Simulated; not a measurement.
# Simulated STM of Ru(0001)-(2x2)-Sn, hcp site, part 3 of 3

Aim: Tersoff-Hamann images and vacuum spectra of Ru(0001)-(2x2)-Sn, hcp site.

Plane-wave DFT, PBE-D3(BJ), built-in PAW (the session's first sound run).

So far, work function, upper face (eV): step 2 (relaxing the slab, PBE D3(BJ)) 4.51; step 3 (band densities for the images, PBE D3(BJ)) 4.53; step 4 (another functional: hamiltonian.xc = "r2scan") 4.69.

## 5. Another functional: hamiltonian.xc = "rpbe"

This step: plane-wave DFT, RPBE, built-in PAW; Tersoff-Hamann images, but for the change named below.

The geometry is kept and the functional is RPBE; other changes against the main runs: but for the change named below files and no dispersion term, which doesn't act on the electrons.

File input.yaml:

```yaml
crystal:
  lattice:
    - [5.4, 0.0, 0.0]
    - [2.7, 4.6765371804, 0.0]
    - [0.0, 0.0, 25.8682389316]
  atoms:
    - { symbol: Ru, position: [0.3333333333, 0.3333333333, 0.3285882747] }
    - { symbol: Ru, position: [0.3333333333, 0.8333333333, 0.3285882747] }
    - { symbol: Ru, position: [0.8333333333, 0.3333333333, 0.3285882747] }
    - { symbol: Ru, position: [0.8333333333, 0.8333333333, 0.3285882747] }
    - { symbol: Ru, position: [0.0, 0.0, 0.4112533531] }
    - { symbol: Ru, position: [0.0, 0.5, 0.4112533531] }
    - { symbol: Ru, position: [0.5, 0.0, 0.4112533531] }
    - { symbol: Ru, position: [0.5, 0.5, 0.4112533531] }
    - { symbol: Ru, position: [0.3333333333, 0.3333333333, 0.494010031] }
    - { symbol: Ru, position: [0.332593603, 0.8337031985, 0.4932792319] }
    - { symbol: Ru, position: [0.8337031985, 0.332593603, 0.4932792319] }
    - { symbol: Ru, position: [0.8337031985, 0.8337031985, 0.4932792319] }
    - { symbol: Ru, position: [0.0, 0.0, 0.5742329051] }
    - { symbol: Ru, position: [-0.0138154932, 0.5069077466, 0.5743976212] }
    - { symbol: Ru, position: [0.5069077466, -0.0138154932, 0.5743976212] }
    - { symbol: Ru, position: [0.5069077466, 0.5069077466, 0.5743976212] }
    - { symbol: Sn, position: [0.3333333333, 0.3333333333, 0.6589204094] }
kpoints:
  mp_grid: { grid: [12, 12, 1] }
hamiltonian:
  xc: rpbe
scf:
  occupations: { method: fermi_dirac, width: 0.05 }
  convergence: { dr2_threshold: 1.0e-09 }
  n_extra_bands: 33
efield:
  axis: 3
  dipole_correction: true
  ramp_position: 0.97
  ramp_width: 0.06
output:
  band_densities: [{ e_range: [-0.5, 0] }, { e_range: [0, 0.5] }]
  write_potential: true
  write_density: true
  volumetric_format: npy
```

Launch:

```
dft run input.yaml --threads 4 --pin off --max-ram 12288MiB --backend cpu --events-out ev --progress --plain --runs-dir out
```

Numbers of over 12 decimals in the logs are rounded to 6 here.

Output:

```text
[...]
Crystal: 17 atoms, lattice volume = 653.258 Å³
Basis set: ecut = 420 eV, 12681 PW (Γ)
Bands: 168, of which v1, the nominal top of the filled ones, is band 135 counted from 1 (134 counted from 0)
Symmetry: 6 space group operations
[...]
k-points: 19 of 144 (time reversal used)
[...]
SCF iter   1: F=—  HF=-100202.035005 eV  |F-HF|=—  |Δ(HF+E_count)|=         —  Δρ=1.32e-2  dr2=1.84e1  ethr=1.77e-3  p=0.161 e·Å  D=4.46e-2 V/Å  ΔV_dip=-1.15 eV  dr2_dipole=7.16e0  V_vac-E_F(+/−)=3.64/4.80 eV  ⟨swp⟩=7.5  Hψ=12673  notcnv=0  defer=116
[...]
SCF iter  12: F=-100201.751790 eV  HF=-100201.751790 eV  |F-HF|=1.08e-9  |Δ(HF+E_count)|=   2.59e-9  Δρ=1.52e-7  dr2=2.31e-10  ethr=1.00e-12  p=0.066 e·Å  D=1.84e-2 V/Å  ΔV_dip=-0.47 eV  dr2_dipole=1.59e-11  V_vac-E_F(+/−)=4.43/4.91 eV  ⟨swp⟩=14.7  Hψ=9518  notcnv=0
SCF 1 converged in 12 iterations: F = -100201.751790 eV  dr2 = 2.31e-10
[...]
SCF converged after 12 iterations
Free energy (F): -100201.751790 eV
[...]
Internal energy: -100201.587895 eV  (E = F + TS)
E sigma→0 (E₀):  -100201.669843 eV
Entropy (-TS):   -0.163896 eV (-9.641 meV/atom)
Fermi energy:    5.400212 eV
Dipole field:    D = 0.018351 V/Å  (p = 0.066249 e·Å, saw-weighted, corrected)
Work function:   Φ+ = 4.4311 eV   Φ− = 4.9058 eV
[...]
--- Band table (eV; the first three rows and the last of 19) ---
  k-point 0: bands = [... 131 lower, 5.6733, 6.0142, 6.0142, 6.3822, 6.3822, 6.3861, 6.5581, 6.5845, ... 29 higher]
  k-point 1: bands = [... 131 lower, 5.5713, 5.9180, 5.9643, 6.0245, 6.3743, 6.3755, 6.5613, 6.5917, ... 29 higher]
  k-point 2: bands = [... 131 lower, 5.4914, 5.6406, 5.7687, 5.8958, 6.0353, 6.0376, 6.2372, 6.3657, ... 29 higher]
  k-point 18: bands = [... 131 lower, 4.7921, 4.9552, 4.9890, 5.0420, 5.2536, 5.4738, 5.5915, 5.6881, ... 29 higher]
--- Band densities, each state counted as filled ---
  window                                       electrons  max residual (eV)  cut levels
  e_range: [-0.5, 0]                           10.194444             3.4e-6           0
  e_range: [0, 0.5]                             9.444444             1.6e-4           0
```

It took 1.8 min on 4 threads of Arm Neoverse V1, shared host; peak memory 3.6 GiB; 7.2 min of CPU time.

This step gave:

```yaml
energy_at_zero_smearing: -100201.6698 eV
work_function_upper_face: 4.431 eV
work_function_lower_face: 4.906 eV
dipole_along_the_normal: 0.06625 e·Å
decay_constant_at_minus_0p5_v: 1.144 Å⁻¹
decay_constant_at_plus_0p5_v: 1.103 Å⁻¹
step_between_the_vacuum_levels: -0.4747 eV
```

The work function comes to 4.43 eV, -0.10 eV from the first level.

## 6. The same run with other settings

This step: plane-wave DFT, PBE-D3(BJ), built-in PAW; Tersoff-Hamann images.

A run with a changed input: it repeats the earlier run that gave the images with kpoints.mp_grid.grid from [12, 12, 1] to [3, 3, 1]; its output block differs too.

Changes to input.yaml since step 5:

```diff
@@ -24,5 +24,6 @@
 kpoints:
-  mp_grid: { grid: [12, 12, 1] }
+  mp_grid: { grid: [3, 3, 1] }
 hamiltonian:
-  xc: rpbe
+  xc: pbe
+  dispersion: d3bj
 scf:
```

Output:

```text
[...]
Crystal: 17 atoms, lattice volume = 653.258 Å³
Basis set: ecut = 420 eV, 12681 PW (Γ)
Bands: 168, of which v1, the nominal top of the filled ones, is band 135 counted from 1 (134 counted from 0)
Symmetry: 6 space group operations
[...]
k-points: 3 of 9 (time reversal used)
[...]
SCF iter   1: F=—  HF=-100084.045556 eV  |F-HF|=—  |Δ(HF+E_count)|=         —  Δρ=1.40e-2  dr2=1.80e1  ethr=1.77e-3  p=0.161 e·Å  D=4.46e-2 V/Å  ΔV_dip=-1.15 eV  dr2_dipole=6.22e0  V_vac-E_F(+/−)=3.67/4.82 eV  ⟨swp⟩=7.7  Hψ=2065  notcnv=0  defer=17
[...]
SCF iter  13: F=-100083.658983 eV  HF=-100083.658983 eV  |F-HF|=1.95e-9  |Δ(HF+E_count)|=   6.87e-9  Δρ=2.09e-7  dr2=5.29e-10  ethr=1.00e-12  p=0.064 e·Å  D=1.76e-2 V/Å  ΔV_dip=-0.46 eV  dr2_dipole=2.83e-11  V_vac-E_F(+/−)=4.50/4.96 eV  ⟨swp⟩=14.7  Hψ=1643  notcnv=0
SCF 1 converged in 13 iterations: F = -100083.658983 eV  dr2 = 5.29e-10
[...]
SCF converged after 13 iterations
Free energy (F): -100083.658983 eV
[...]
Internal energy: -100083.480843 eV  (E = F + TS)
E sigma→0 (E₀):  -100083.569913 eV
Entropy (-TS):   -0.178139 eV (-10.479 meV/atom)
Fermi energy:    5.347282 eV
Dipole field:    D = 0.017605 V/Å  (p = 0.063557 e·Å, saw-weighted, corrected)
Work function:   Φ+ = 4.5006 eV   Φ− = 4.9560 eV
[...]
--- Band table (eV) ---
  k-point 0: bands = [... 131 lower, 5.5544, 5.9014, 5.9014, 6.2599, 6.2664, 6.2664, 6.4428, 6.4588, ... 29 higher]
  k-point 1: bands = [... 131 lower, 4.8748, 4.9330, 4.9922, 5.1944, 5.3558, 5.3620, 5.5777, 5.6133, ... 29 higher]
  k-point 2: bands = [... 131 lower, 4.6652, 4.8307, 4.8608, 4.9114, 5.1424, 5.3445, 5.4544, 5.5546, ... 29 higher]
--- Band densities, each state counted as filled ---
  window                                       electrons  max residual (eV)  cut levels
  e_range: [-0.5, 0]                            7.777778             2.9e-6           0
  e_range: [0, 0.5]                            12.444444             4.1e-5           0
```

Run time: 17 s. Hardware: 4 threads; peak memory 1.6 GiB.

```tsv
quantity	this run	earlier run	difference
work function, upper face (eV)	4.501	4.528	-0.027
work function, lower face (eV)	4.956	5.078	-0.12
dipole along the normal (e·Å)	0.06356	0.07674	-0.013
decay constant at -0.5 V (Å⁻¹)	1.175	1.164	0.011
decay constant at +0.5 V (Å⁻¹)	1.094	1.124	-0.030
```

What moves beyond 0.01 in its unit (for the dipole 0.5 % and 5e-5 e·Å): dipole along the normal (-0.0132 e·Å), work function, lower face (-0.122 eV), decay constant at +0.5 V (-0.0302 Å⁻¹), work function, upper face (-0.0274 eV) and decay constant at -0.5 V (+0.0112 Å⁻¹).

The change shows in the results, which are not taken further.

## 7. A changed input

An input spoilt on purpose, to show how the run answers: it repeats the earlier run that gave the images with efield.amplitude to 5.0, and scf.max_iter set to 75; its output block differs too.

Changes to input.yaml since step 6:

```diff
@@ -24,3 +24,3 @@
 kpoints:
-  mp_grid: { grid: [3, 3, 1] }
+  mp_grid: { grid: [12, 12, 1] }
 hamiltonian:
@@ -32,2 +32,3 @@
   n_extra_bands: 33
+  max_iter: 75
 efield:
@@ -37,2 +38,3 @@
   ramp_width: 0.06
+  amplitude: 5.0
 output:
```

Output:

```text
[...]
Crystal: 17 atoms, lattice volume = 653.258 Å³
Basis set: ecut = 420 eV, 12681 PW (Γ)
Bands: 168, of which v1, the nominal top of the filled ones, is band 135 counted from 1 (134 counted from 0)
Symmetry: 6 space group operations
[...]
k-points: 19 of 144 (time reversal used)
[...]
SCF iter   1: F=—  HF=-100118.038413 eV  |F-HF|=—  |Δ(HF+E_count)|=         —  Δρ=6.65e-2  dr2=1.28e2  ethr=3.10e-3  p=7.945 e·Å  D=2.20e0 V/Å  ΔV_dip=-56.93 eV  dr2_dipole=7.02e0  V_vac-E_F(+/−)=41.00/1.08 eV  ⟨swp⟩=11.5  Hψ=20410  notcnv=0  defer=77
[...]
SCF iter  14: F=-100104.237185 eV  HF=-100104.237185 eV  |F-HF|=3.93e-10  |Δ(HF+E_count)|=   2.04e-9  Δρ=2.35e-7  dr2=8.52e-10  ethr=1.00e-12  p=8.082 e·Å  D=2.24e0 V/Å  ΔV_dip=-57.91 eV  dr2_dipole=8.81e-11  V_vac-E_F(+/−)=37.52/-0.67 eV  ⟨swp⟩=18.6  Hψ=17535  notcnv=0
WARN: efield: at this solve's end the planar-averaged density reaches 6.53e-3 e/Å³ inside the ramp window [0.9313, 0.2065] (bound 1e-5 e/Å³); the window's nearer edge stands 3.16 Å from this solve's nearest atom along the axis. Its free energy, forces, stress, dipole, levels and responses can be off, and this figure does not tell by how much. The cell may have no vacuum along `efield.axis`. A short vacuum, a low `basis.ecutwfc` or `basis.ecutrho_ratio` and negative occupations (`scf.occupations.method`) can put density there. See the manual's quickstart, § The vacuum guard
SCF 1 converged in 14 iterations: F = -100104.237185 eV  dr2 = 8.52e-10
[...]
SCF converged after 14 iterations
Free energy (F): -100104.237185 eV
[...]
Internal energy: -100104.057633 eV  (E = F + TS)
E sigma→0 (E₀):  -100104.147409 eV
Entropy (-TS):   -0.179552 eV (-10.562 meV/atom)
Fermi energy:    2.931054 eV
Dipole field:    D = 2.238731 V/Å  (p = 8.082118 e·Å, saw-weighted, corrected)
Work function:   not extracted (applied field tilts the vacuum); planar V_es + V_field profile in the machine report
[...]
Vacuum region:   at the solve's end the planar-averaged density reaches 6.53e-3 e/Å³ inside the ramp window [0.9313, 0.2065] (bound 1e-5 e/Å³)
[...]
--- Band table (eV; the first three rows and the last of 19) ---
  k-point 0: bands = [... 131 lower, 3.0776, 3.5702, 3.5702, 3.9110, 3.9110, 3.9248, 4.1158, 4.1158, ... 29 higher]
  k-point 1: bands = [... 131 lower, 3.0907, 3.5246, 3.5271, 3.6740, 3.8944, 3.9039, 4.0720, 4.1209, ... 29 higher]
  k-point 2: bands = [... 131 lower, 3.0188, 3.2185, 3.3219, 3.4543, 3.5592, 3.5891, 3.7599, 3.8899, ... 29 higher]
  k-point 18: bands = [... 131 lower, 2.2841, 2.4302, 2.4344, 2.4535, 2.9419, 3.0115, 3.1239, 3.2136, ... 29 higher]
--- Band densities, each state counted as filled ---
  window                                       electrons  max residual (eV)  cut levels
  e_range: [-0.5, 0]                            9.527778             2.7e-6           0
  e_range: [0, 0.5]                             9.666667             4.5e-5           0
```

Run time: 2.7 min. Hardware: 4 threads; peak memory 3.6 GiB; 11 min of CPU time.

```tsv
quantity	this run	earlier run	difference
dipole along the normal (e·Å)	8.082	0.07674	8.0
decay constant at -0.5 V (Å⁻¹)	2.462	1.164	1.3
decay constant at +0.5 V (Å⁻¹)	2.449	1.124	1.3
```

The applied field differs between the two, so the dipoles differ in any case.

Besides the dipole, what moves beyond 0.01 in its unit (for the dipole 0.5 % and 5e-5 e·Å): decay constant at +0.5 V (+1.33 Å⁻¹) and decay constant at -0.5 V (+1.3 Å⁻¹).

In so strong a field the program warns of density in the ramp of the sawtooth; these numbers are not the system's.

## 8. Summary of results

```yaml
work_function: 4.53 eV
filled_states_sample_bias_minus_0p1_v_setpoint_the_mean_density_at_4_a: corrugation 0.87 Å, highest over Sn
filled_states_sample_bias_minus_0p5_v_setpoint_the_mean_density_at_4_a: corrugation 0.80 Å, highest over Sn
filled_states_sample_bias_minus_1_v_setpoint_the_mean_density_at_4_a: corrugation 0.79 Å, highest over Sn
empty_states_sample_bias_plus_0p1_v_setpoint_the_mean_density_at_4_a: corrugation 0.66 Å, highest over Sn
empty_states_sample_bias_plus_0p5_v_setpoint_the_mean_density_at_4_a: corrugation 0.78 Å, highest over Sn
empty_states_sample_bias_plus_1_v_setpoint_the_mean_density_at_4_a: corrugation 0.73 Å, highest over Sn
```

**Reading.** The bright spots lie over Sn in the filled states and over Sn in the empty states, with corrugations from 0.66 to 0.87 Å. Between 3 and 5 Å the density falls as exp(−2κz) with κ from 1.08 to 1.18 Å⁻¹, so the current drops by a factor of 8.6 to 11 per ångström. Windows of 0.1 eV or less hold few states of the mesh, so their images are sensitive to sampling. The Tersoff-Hamann model takes an s-wave tip and leaves out forces between tip and sample. Images nearer than 3 Å are at the edge of what it can describe. The in-plane cell was held at the value typed in, not relaxed. Spin-orbit coupling is left out, which matters for the bands of elements this heavy.

[Logs are printed without paths, hosts, clocks, repeated set-up lines and the standing remarks that a program may print on its own settings, such as how far it seeks lower states.]

[Hosts, paths, dates, database ids (printed as entryN), source tags and the programs' standing remarks are cut or masked in the printed files.]
